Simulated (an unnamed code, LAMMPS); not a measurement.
# Elastic response of glassy 59SiO2-21CaO-14ZnO-7Cr2O3 (mol %) (81 atoms), part 3 of 4

Aim: relax glassy 59SiO2-21CaO-14ZnO-7Cr2O3 (mol %) (81 atoms), then change its volume to read the bulk modulus from the stress.

unnamed code; Kohn-Sham DFT, PBE, PAW (set soft_2), plane waves.

The cell: 17 Si, 6 Ca, 4 Zn, 4 Cr and 50 O. The quench rate of 20 K/ps far exceeds what a furnace or splat quench reaches. The starting topology of bonds comes from the classical model. Without a Hubbard term or exact exchange, open shells on Cr are likely too delocalised. Sampling is at Γ alone.

So far. Step 2 (Single point at the start): The r.m.s. force at the start is 1.3 eV/Å. Step 3 (Cell and atoms relaxed): The relaxation converged after 27 steps, with a largest force component of 0.013 eV/Å.

### Step 5. Volume -3 %

The relaxed cell is scaled evenly and the atoms are relaxed again; the stress at the end gives one point of P(V).

Contents of input.yaml:

```yaml
crystal:
  lattice:
    - [10.42343, -0.15317, -0.0062]
    - [-0.15317, 9.9668, 0.1431]
    - [-0.0062, 0.1431, 10.11044]
  atoms:
    [... the 81 atom lines of step 4 ...]
magnetization:
  spin_polarized: true
kpoints:
  mp_grid: { grid: [1, 1, 1] }
hamiltonian:
  xc: pbe
scf:
  occupations: { method: gaussian, width: 0.025 }
  lower_state_search: "off"
output:
  forces: true
  eigenvalues: true
  stress: true
relax:
  f_tol: 0.05
  max_steps: 70
```

Command:

```sh
> dft run input.yaml --threads 4 --pin off --max-ram 8192MiB --backend cpu --events-out ev --progress --plain --runs-dir out
```

Numbers of over 12 decimals in the logs are rounded to 6 here.

The log of the run:

```text
Warning: output.stress: scf.convergence.dr2_threshold = 1e-7 eV (the SCF's general default) is looser than the 8.1e-9 eV advised for a printed stress (1e-10 eV for each atom of the cell: 81). What an SCF threshold leaves in a stress goes as its square root, and in the free energy as the threshold itself, and one threshold admits the most on a small cell: [...]
[...]
Crystal: 81 atoms, lattice volume = 1049.905 Å³
Basis set: ecut = 420 eV, 20525 PW (Γ), exchange–correlation on 144×144×144 points (8 copies of the dense FFT grid, shifted against one another)
Bands: 353, of which v1, the nominal top of the filled ones, is band 266 counted from 1 (265 counted from 0)
Symmetry: 1 space group operations
[...]
k-points: 1
[...]
Starting moments: Σ|m| = 12 μB on 4 of 81 sites
[...]
SCF iter   1: F=—  HF=-76993.251195 eV  |F-HF|=—  |Δ(HF+E_count)|=         —  Δρ=6.12e-2 (↑5.49e-2 ↓6.12e-2)  dr2=1.93e2  dr2_m=4.75e0  M=2.094 μB ∫|m|=12.653 μB  β_m=0.30  ethr=3.10e-3  ⟨swp⟩=9.0  Hψ=3346  notcnv=0  defer=94
[...]
SCF iter   6: F=—  HF=-76949.389502 eV  |F-HF|=—  |Δ(HF+E_count)|=    2.71e1  Δρ=3.98e-2 (↑3.98e-2 ↓2.15e-2)  dr2=5.83e1  dr2_m=2.24e0  M=5.998 μB ∫|m|=12.008 μB  β_m=0.15  ethr=3.10e-3  ⟨swp⟩=4.0  Hψ=1381  notcnv=0  defer=157
[...]
SCF iter  18: F=—  HF=-76947.217756 eV  |F-HF|=—  |Δ(HF+E_count)|=   6.44e-5  Δρ=1.04e-4 (↑1.04e-4 ↓5.52e-5)  dr2=2.32e-4  dr2_m=1.77e-5  M=6.000 μB ∫|m|=12.274 μB  β_m=0.56  ethr=1.02e-7  ⟨swp⟩=2.0  Hψ=1159  notcnv=0  defer=155
SCF iter  19: F=-76947.217746 eV  HF=-76947.217751 eV  |F-HF|=4.80e-6  |Δ(HF+E_count)|=   5.09e-6  Δρ=2.93e-5 (↑2.79e-5 ↓2.93e-5)  dr2=3.03e-5  dr2_m=2.40e-6  M=6.000 μB ∫|m|=12.275 μB  ethr=1.17e-8  ⟨swp⟩=15.5  Hψ=4880  notcnv=0
SCF 1 converged in 19 iterations: F = -76947.217746 eV  dr2 = 3.03e-5
[...]
relax step   1: F+E_penalty+E_count = -76947.21774578 eV  Δ(F+E_penalty+E_count) = +0.000e0 eV  max|allowed force component| = 4.954e-1 eV/Å  Δτ_max = 0.0000 Å  (19 SCF iters, dr2 threshold 6.25e-5 eV, accepted)
[...]
relax step   2: F+E_penalty+E_count = -76947.37635700 eV  Δ(F+E_penalty+E_count) = -1.586e-1 eV  max|allowed force component| = 2.838e-1 eV/Å  Δτ_max = 0.0329 Å  (7 SCF iters, dr2 threshold 1.53e-5 eV, accepted)
[...]
relax step   3: F+E_penalty+E_count = -76947.46545940 eV  Δ(F+E_penalty+E_count) = -8.910e-2 eV  max|allowed force component| = 1.383e-1 eV/Å  Δτ_max = 0.0466 Å  (10 SCF iters, dr2 threshold 5.03e-6 eV, accepted)
[...]
relax step   4: F+E_penalty+E_count = -76946.83822189 eV  Δ(F+E_penalty+E_count) = +6.272e-1 eV  max|allowed force component| = 1.487e0 eV/Å  Δτ_max = 0.2000 Å  (10 SCF iters, dr2 threshold 4.55e-6 eV, rejected (line search))
[...]
relax step   5: F+E_penalty+E_count = -76947.48866906 eV  Δ(F+E_penalty+E_count) = -2.321e-2 eV  max|allowed force component| = 5.424e-2 eV/Å  Δτ_max = 0.0341 Å  (13 SCF iters, accepted)
[...]
relax step   6: F+E_penalty+E_count = -76947.47540366 eV  Δ(F+E_penalty+E_count) = +1.327e-2 eV  max|allowed force component| = 2.196e-1 eV/Å  Δτ_max = 0.0707 Å  (11 SCF iters, rejected (line search))
[...]
relax step   7: F+E_penalty+E_count = -76947.49613503 eV  Δ(F+E_penalty+E_count) = -7.466e-3 eV  max|allowed force component| = 4.358e-2 eV/Å  Δτ_max = 0.0344 Å  (10 SCF iters, accepted)
SCF converged after 10 iterations
Magnetization: 6.0000 μB (269.0000 up, 263.0000 down)
Absolute magnetization: 12.3405 μB (∫|ρ↑−ρ↓|, with the PAW one-centre terms)
[...]
Per-site moments (μB) at R_I (Å): [(0.00104, 0.652354), (0.000676036, 0.660445), (0.000401649, 0.670994), (0.00280551, 0.674233), (-6.159977577144725e-5, 0.663937), [...]
Free energy (F): -76947.496135 eV
[...]
Internal energy: -76947.496135 eV  (E = F + TS)
E sigma→0 (E₀):  -76947.496135 eV
Fermi energy:    7.260828 eV
[...]
Σ components = -76947.496135   (vs F -76947.496135, Δ=0.00e0)
--- Forces (eV/Å), atoms counted from 1 ---
  atom   1  Si     0.03211502     0.00361691     0.00769951
  atom   2  Si     0.03255437    -0.01897909     0.03256616
  atom   3  Si    -0.00475898     0.01167067    -0.00167914
  atom   4  Si    -0.01245960     0.00360986    -0.01824445
[...]
atom  81  O     -0.01020189     0.02418292     0.00656982
  max |Σ_I F_I| component: 2.11e-4 eV/Å
--- Stress (GPa, compression-positive) ---
        2.096254       0.140736      -0.032944
        0.140736       2.320256      -0.164139
       -0.032943      -0.164138       1.947486
  P = ⅓ Tr σ = 2.1213 GPa (21.213 kbar)
--- Band table (eV) ---
[...]
--- Relaxed structure (7 steps of the walk, 5 accepted, 0 SCFs on fresh bases) ---
  F+E_penalty+E_count = -76947.49613503 eV   max|allowed force component| = 4.358e-2 eV/Å
  atoms:
    - { symbol: Si, position: [0.255830, 0.138215, 0.998589] }
    - { symbol: Si, position: [0.863626, 0.551230, 0.973948] }
    - { symbol: Si, position: [0.459103, 0.132294, 0.336561] }
    - { symbol: Si, position: [0.169421, 0.582400, 0.037176] }
[...]
- { symbol: O, position: [0.422641, 0.892904, 0.747643] }
```

Run time: 2.9 min. Hardware: 4 threads of AMD EPYC 7R13 (Zen 3), shared host; peak memory 2.4 GiB; 11 min of CPU time.

The program notes that the SCF threshold is loose for the stress.

The relaxation converged after 7 steps, 0.278 eV below its start, with a largest force component of 0.044 eV/Å.

Volume -3 %: the energy stands 0.215 eV above that of the reference, at a pressure of 2.12 GPa.

### Step 6. Volume +3 %

The relaxed cell is scaled to another volume.

input.yaml, the sections that differ from step 5:

```yaml
crystal:
  lattice:
    - [10.63406, -0.15626, -0.00632]
    - [-0.15626, 10.1682, 0.14599]
    - [-0.00632, 0.14599, 10.31474]
  atoms:
    [... the 81 atom lines of step 4 ...]
# magnetization, kpoints, hamiltonian, scf, output, relax: as in step 5
```

The log of the run:

```text
[...]
Crystal: 81 atoms, lattice volume = 1114.846 Å³
Basis set: ecut = 420 eV, 21765 PW (Γ), exchange–correlation on 144×144×144 points (8 copies of the dense FFT grid, shifted against one another)
Bands: 353, of which v1, the nominal top of the filled ones, is band 266 counted from 1 (265 counted from 0)
Symmetry: 1 space group operations
[...]
k-points: 1
[...]
Starting moments: Σ|m| = 12 μB on 4 of 81 sites
[...]
SCF iter   1: F=—  HF=-76990.895813 eV  |F-HF|=—  |Δ(HF+E_count)|=         —  Δρ=5.88e-2 (↑5.24e-2 ↓5.88e-2)  dr2=2.13e2  dr2_m=3.54e0  M=2.000 μB ∫|m|=12.881 μB  β_m=0.30  ethr=3.10e-3  ⟨swp⟩=9.0  Hψ=3371  notcnv=0  defer=85
[...]
SCF iter   5: F=—  HF=-76958.995962 eV  |F-HF|=—  |Δ(HF+E_count)|=    1.89e1  Δρ=5.25e-2 (↑5.25e-2 ↓3.83e-2)  dr2=1.41e2  dr2_m=4.09e0  M=2.998 μB ∫|m|=10.982 μB  β_m=0.21  ethr=3.10e-3  ⟨swp⟩=3.5  Hψ=1649  notcnv=0  defer=156
[...]
SCF iter  24: F=—  HF=-76947.264937 eV  |F-HF|=—  |Δ(HF+E_count)|=   3.26e-5  Δρ=5.62e-5 (↑5.62e-5 ↓4.33e-5)  dr2=9.72e-5  dr2_m=8.93e-6  M=6.000 μB ∫|m|=12.407 μB  β_m=0.64  ethr=7.18e-8  ⟨swp⟩=2.0  Hψ=1150  notcnv=0  defer=157
SCF iter  25: F=-76947.264908 eV  HF=-76947.264928 eV  |F-HF|=1.94e-5  |Δ(HF+E_count)|=   9.01e-6  Δρ=3.15e-5 (↑3.15e-5 ↓2.33e-5)  dr2=2.95e-5  dr2_m=1.87e-6  M=6.000 μB ∫|m|=12.408 μB  ethr=1.17e-8  ⟨swp⟩=16.0  Hψ=4323  notcnv=0
SCF 1 converged in 25 iterations: F = -76947.264908 eV  dr2 = 2.95e-5
[...]
relax step   1: F+E_penalty+E_count = -76947.26490821 eV  Δ(F+E_penalty+E_count) = +0.000e0 eV  max|allowed force component| = 4.502e-1 eV/Å  Δτ_max = 0.0000 Å  (25 SCF iters, dr2 threshold 6.25e-5 eV, accepted)
[...]
relax step   2: F+E_penalty+E_count = -76947.41058012 eV  Δ(F+E_penalty+E_count) = -1.457e-1 eV  max|allowed force component| = 2.487e-1 eV/Å  Δτ_max = 0.0361 Å  (7 SCF iters, dr2 threshold 1.27e-5 eV, accepted)
[...]
relax step   3: F+E_penalty+E_count = -76947.48781547 eV  Δ(F+E_penalty+E_count) = -7.724e-2 eV  max|allowed force component| = 1.373e-1 eV/Å  Δτ_max = 0.0437 Å  (9 SCF iters, dr2 threshold 3.86e-6 eV, accepted)
[...]
relax step   4: F+E_penalty+E_count = -76947.31723431 eV  Δ(F+E_penalty+E_count) = +1.706e-1 eV  max|allowed force component| = 7.077e-1 eV/Å  Δτ_max = 0.2000 Å  (10 SCF iters, dr2 threshold 5.75e-6 eV, rejected (line search))
[...]
relax step   5: F+E_penalty+E_count = -76947.50719161 eV  Δ(F+E_penalty+E_count) = -1.938e-2 eV  max|allowed force component| = 6.058e-2 eV/Å  Δτ_max = 0.0600 Å  (12 SCF iters, accepted)
[...]
relax step   6: F+E_penalty+E_count = -76947.50908769 eV  Δ(F+E_penalty+E_count) = -1.896e-3 eV  max|allowed force component| = 3.553e-2 eV/Å  Δτ_max = 0.0128 Å  (8 SCF iters, accepted)
SCF converged after 8 iterations
Magnetization: 6.0000 μB (269.0000 up, 263.0000 down)
Absolute magnetization: 12.3986 μB (∫|ρ↑−ρ↓|, with the PAW one-centre terms)
[...]
Per-site moments (μB) at R_I (Å): [(0.000808101, 0.656710), (0.000619672, 0.664447), (0.000609112, 0.674721), (0.00277337, 0.676030), (-0.000163681, 0.668335), [...]
Free energy (F): -76947.509088 eV
[...]
Internal energy: -76947.509088 eV  (E = F + TS)
E sigma→0 (E₀):  -76947.509088 eV
Fermi energy:    6.470890 eV
[...]
Σ components = -76947.509088   (vs F -76947.509088, Δ=0.00e0)
--- Forces (eV/Å), atoms counted from 1 ---
  atom   1  Si     0.00127371    -0.01456734     0.00005503
  atom   2  Si     0.00889606    -0.00107012    -0.00005191
  atom   3  Si     0.02204598     0.00533625    -0.00351209
  atom   4  Si     0.01714879    -0.01809396     0.03552899
[...]
atom  81  O     -0.00678000    -0.00416708     0.01057096
  max |Σ_I F_I| component: 2.01e-4 eV/Å
--- Stress (GPa, compression-positive) ---
       -1.872151      -0.099457       0.058068
       -0.099451      -1.985258       0.160932
        0.058061       0.160933      -1.720144
  P = ⅓ Tr σ = -1.8592 GPa (-18.592 kbar)
--- Band table (eV) ---
[...]
--- Relaxed structure (6 steps of the walk, 5 accepted, 0 SCFs on fresh bases) ---
  F+E_penalty+E_count = -76947.50908769 eV   max|allowed force component| = 3.553e-2 eV/Å
  atoms:
    - { symbol: Si, position: [0.253940, 0.134495, 0.997926] }
    - { symbol: Si, position: [0.866735, 0.548435, 0.974242] }
    - { symbol: Si, position: [0.462139, 0.131053, 0.340134] }
    - { symbol: Si, position: [0.166998, 0.580737, 0.038080] }
[...]
- { symbol: O, position: [0.419281, 0.902262, 0.748603] }
```

Elapsed: 2.7 min, on 4 threads; peak memory 2.5 GiB; 10 min of CPU time.

The relaxation converged after 6 steps, 0.244 eV below its start, with a largest force component of 0.036 eV/Å.

Volume +3 %: the energy stands 0.202 eV above that of the reference, at a pressure of -1.86 GPa.

### Step 7. Volume -6 %

The relaxed cell is scaled to another volume.

input.yaml, the sections that differ from step 6:

```yaml
crystal:
  lattice:
    - [10.31485, -0.15157, -0.00613]
    - [-0.15157, 9.86297, 0.14161]
    - [-0.00613, 0.14161, 10.00511]
  atoms:
    [... the 81 atom lines of step 4 ...]
# magnetization, kpoints, hamiltonian, scf, output, relax: as in step 6
```

The log of the run:

```text
[...]
Crystal: 81 atoms, lattice volume = 1017.434 Å³
Basis set: ecut = 420 eV, 19893 PW (Γ), exchange–correlation on 144×144×144 points (8 copies of the dense FFT grid, shifted against one another)
Bands: 353, of which v1, the nominal top of the filled ones, is band 266 counted from 1 (265 counted from 0)
Symmetry: 1 space group operations
[...]
k-points: 1
[...]
Starting moments: Σ|m| = 12 μB on 4 of 81 sites
[...]
SCF iter   1: F=—  HF=-76993.212675 eV  |F-HF|=—  |Δ(HF+E_count)|=         —  Δρ=5.95e-2 (↑5.82e-2 ↓5.95e-2)  dr2=1.95e2  dr2_m=3.42e0  M=2.984 μB ∫|m|=11.878 μB  β_m=0.30  ethr=3.10e-3  ⟨swp⟩=9.5  Hψ=3439  notcnv=0  defer=88
[...]
SCF iter   7: F=—  HF=-76948.130952 eV  |F-HF|=—  |Δ(HF+E_count)|=    2.47e1  Δρ=4.51e-2 (↑4.51e-2 ↓3.00e-2)  dr2=7.92e1  dr2_m=4.63e0  M=4.000 μB ∫|m|=11.973 μB  β_m=0.14  ethr=3.10e-3  ⟨swp⟩=3.0  Hψ=1359  notcnv=0  defer=163
[...]
SCF iter  18: F=—  HF=-76945.644418 eV  |F-HF|=—  |Δ(HF+E_count)|=   1.14e-4  Δρ=1.08e-4 (↑1.08e-4 ↓7.80e-5)  dr2=3.67e-4  dr2_m=1.58e-5  M=6.000 μB ∫|m|=12.210 μB  β_m=0.64  ethr=2.30e-7  ⟨swp⟩=2.5  Hψ=1168  notcnv=0  defer=159
SCF iter  19: F=-76945.644336 eV  HF=-76945.644360 eV  |F-HF|=2.42e-5  |Δ(HF+E_count)|=   5.79e-5  Δρ=3.18e-5 (↑3.18e-5 ↓2.90e-5)  dr2=4.11e-5  dr2_m=8.86e-7  M=6.000 μB ∫|m|=12.210 μB  ethr=1.17e-8  ⟨swp⟩=14.5  Hψ=4722  notcnv=0
SCF 1 converged in 19 iterations: F = -76945.644336 eV  dr2 = 4.11e-5
[...]
relax step   1: F+E_penalty+E_count = -76945.64433611 eV  Δ(F+E_penalty+E_count) = +0.000e0 eV  max|allowed force component| = 1.054e0 eV/Å  Δτ_max = 0.0000 Å  (19 SCF iters, dr2 threshold 6.25e-5 eV, accepted)
[... from here on, the SCF cycles and remarks between the steps are left out ...]
relax step   2: F+E_penalty+E_count = -76946.30613783 eV  Δ(F+E_penalty+E_count) = -6.618e-1 eV  max|allowed force component| = 5.953e-1 eV/Å  Δτ_max = 0.0638 Å  (7 SCF iters, dr2 threshold 6.94e-5 eV, accepted)
relax step   3: F+E_penalty+E_count = -76946.68821402 eV  Δ(F+E_penalty+E_count) = -3.821e-1 eV  max|allowed force component| = 2.621e-1 eV/Å  Δτ_max = 0.0958 Å  (8 SCF iters, dr2 threshold 2.21e-5 eV, accepted)
relax step   4: F+E_penalty+E_count = -76946.45543807 eV  Δ(F+E_penalty+E_count) = +2.328e-1 eV  max|allowed force component| = 1.123e0 eV/Å  Δτ_max = 0.2000 Å  (9 SCF iters, dr2 threshold 1.33e-5 eV, rejected (line search))
relax step   5: F+E_penalty+E_count = -76946.80419107 eV  Δ(F+E_penalty+E_count) = -1.160e-1 eV  max|allowed force component| = 1.019e-1 eV/Å  Δτ_max = 0.0832 Å  (12 SCF iters, accepted)
relax step   6: F+E_penalty+E_count = -76946.81793014 eV  Δ(F+E_penalty+E_count) = -1.374e-2 eV  max|allowed force component| = 2.106e-1 eV/Å  Δτ_max = 0.1000 Å  (11 SCF iters, accepted)
relax step   7: F+E_penalty+E_count = -76946.83443006 eV  Δ(F+E_penalty+E_count) = -1.650e-2 eV  max|allowed force component| = 7.294e-2 eV/Å  Δτ_max = 0.0455 Å  (7 SCF iters, dr2 threshold 6.71e-6 eV, accepted)
relax step   8: F+E_penalty+E_count = -76946.82806674 eV  Δ(F+E_penalty+E_count) = +6.363e-3 eV  max|allowed force component| = 1.864e-1 eV/Å  Δτ_max = 0.1110 Å  (13 SCF iters, rejected (line search))
relax step   9: F+E_penalty+E_count = -76946.84177074 eV  Δ(F+E_penalty+E_count) = -7.341e-3 eV  max|allowed force component| = 5.450e-2 eV/Å  Δτ_max = 0.0540 Å  (10 SCF iters, accepted)
relax step  10: F+E_penalty+E_count = -76946.83041677 eV  Δ(F+E_penalty+E_count) = +1.135e-2 eV  max|allowed force component| = 1.355e-1 eV/Å  Δτ_max = 0.0708 Å  (11 SCF iters, rejected (line search))
relax step  11: F+E_penalty+E_count = -76946.84386823 eV  Δ(F+E_penalty+E_count) = -2.097e-3 eV  max|allowed force component| = 5.289e-2 eV/Å  Δτ_max = 0.0301 Å  (10 SCF iters, accepted)
relax step  12: F+E_penalty+E_count = -76946.84446516 eV  Δ(F+E_penalty+E_count) = -5.969e-4 eV  max|allowed force component| = 2.136e-2 eV/Å  Δτ_max = 0.0069 Å  (8 SCF iters, accepted)
SCF converged after 8 iterations
Magnetization: 6.0000 μB (269.0000 up, 263.0000 down)
Absolute magnetization: 12.3191 μB (∫|ρ↑−ρ↓|, with the PAW one-centre terms)
[...]
Per-site moments (μB) at R_I (Å): [(0.00128966, 0.650719), (0.000680648, 0.659506), (0.000442864, 0.670046), (0.00293323, 0.673653), (1.154118863794094e-5, 0.661869), [...]
Free energy (F): -76946.844465 eV
[...]
Internal energy: -76946.844465 eV  (E = F + TS)
E sigma→0 (E₀):  -76946.844465 eV
Fermi energy:    7.691628 eV
[...]
Σ components = -76946.844465   (vs F -76946.844465, Δ=0.00e0)
--- Forces (eV/Å), atoms counted from 1 ---
  atom   1  Si     0.00360667     0.00437029     0.01181285
  atom   2  Si     0.00448133    -0.00362938     0.00398953
  atom   3  Si     0.00447900    -0.00951411     0.00967919
  atom   4  Si     0.00299309    -0.00300554     0.01523868
[...]
atom  81  O     -0.00032642     0.00962304     0.00401447
  max |Σ_I F_I| component: 4.59e-5 eV/Å
--- Stress (GPa, compression-positive) ---
        4.266062       0.328496      -0.022138
        0.328493       4.853994      -0.377592
       -0.022147      -0.377585       4.019441
  P = ⅓ Tr σ = 4.3798 GPa (43.798 kbar)
--- Band table (eV) ---
[...]
--- Relaxed structure (12 steps of the walk, 9 accepted, 0 SCFs on fresh bases) ---
  F+E_penalty+E_count = -76946.84446516 eV   max|allowed force component| = 2.136e-2 eV/Å
  atoms:
    - { symbol: Si, position: [0.257098, 0.139768, 0.997832] }
    - { symbol: Si, position: [0.860547, 0.554116, 0.972855] }
    - { symbol: Si, position: [0.457681, 0.134847, 0.333492] }
    - { symbol: Si, position: [0.169814, 0.586214, 0.036282] }
[...]
- { symbol: O, position: [0.431321, 0.885970, 0.744633] }
```

Elapsed: 4.2 min, on 4 threads; peak memory 2.4 GiB.

The relaxation converged after 12 steps, 1.20 eV below its start, with a largest force component of 0.021 eV/Å.

Volume -6 %: the energy stands 0.867 eV above that of the reference, at a pressure of 4.38 GPa.

[end of part 3 of 4]

[Logs are printed without paths, hosts, clocks, repeated set-up lines and the standing remarks that a program may print on its own settings, such as how far it seeks lower states.]

[Hosts, paths, dates, database ids (printed as entryN), source tags and the programs' standing remarks are cut or masked in the printed files.]
